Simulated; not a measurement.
Computed results, one entry a study.

LiHgBr3 (built on the sites of a database entry of CsHgF3): from the cell to its phonons. Symmetry: Pm-3m, No. 221, cubic system. The conventional cell has a = 5.459 Å, b = 5.459 Å, c = 5.459 Å, α = 90.00°, β = 90.00°, γ = 90.00°. Nearest to Li lie 12 Br at 3.86 Å. Nearest to Hg lie 6 Br at 2.73 Å. Br has 2 Hg at 2.73 Å nearest. Farther neighbours and most contacts between anions are not listed. The calculation used DFT PBEsol, scalar-relativistic, plane waves, PAW, with cutoff 420 eV, 8×8×8 k-mesh, 2×2×2 q-mesh, Methfessel-Paxton occupations, smearing width 0.2 eV in one of its runs. The space group after relaxation (within 0.01 Å) is Pm-3m. The volume per atom is 32.5 Å³. The electronic character is no gap on this mesh, the highest optical mode at the zone centre (no LO-TO term) is 169 cm⁻¹ and the lowest optical zone-centre mode is -170 cm⁻¹. The lowest mode on the q mesh (acoustic modes at Γ apart) is -170 cm⁻¹. The highest frequency on the path or at a solved wavevector is 185 cm⁻¹ and for “imaginary modes on the 2×2×2 q mesh” the answer is yes. It took 5 runs, 2.8 min in all on 8 threads of Arm Neoverse V2, shared host (the runs of this entry). Modes are clearly imaginary (beyond 10i cm⁻¹) at 4 of the 4 irreducible wavevectors, most at Γ (170.3i cm⁻¹), so this structure is not a minimum of the energy. The optical modes at Γ span -170 to 169 cm⁻¹ (negative means imaginary). The structure was built from a prototype and need not be the compound's stable phase. The program's warnings: vibrations at or below zero. With no gap, or one that is small against the smearing, the frequencies hang on the k mesh and the smearing, most of all near Kohn anomalies. Spin-orbit coupling is left out, which can matter for the heavy elements here. The starting cell was built on a prototype and not taken from a measurement, so the phase need not exist. These are harmonic frequencies at zero temperature: anharmonic shifts, linewidths and thermal expansion are left out.

[Hosts, paths, dates, database ids (printed as entryN), source tags and the programs' standing remarks are cut or masked in the printed files.]
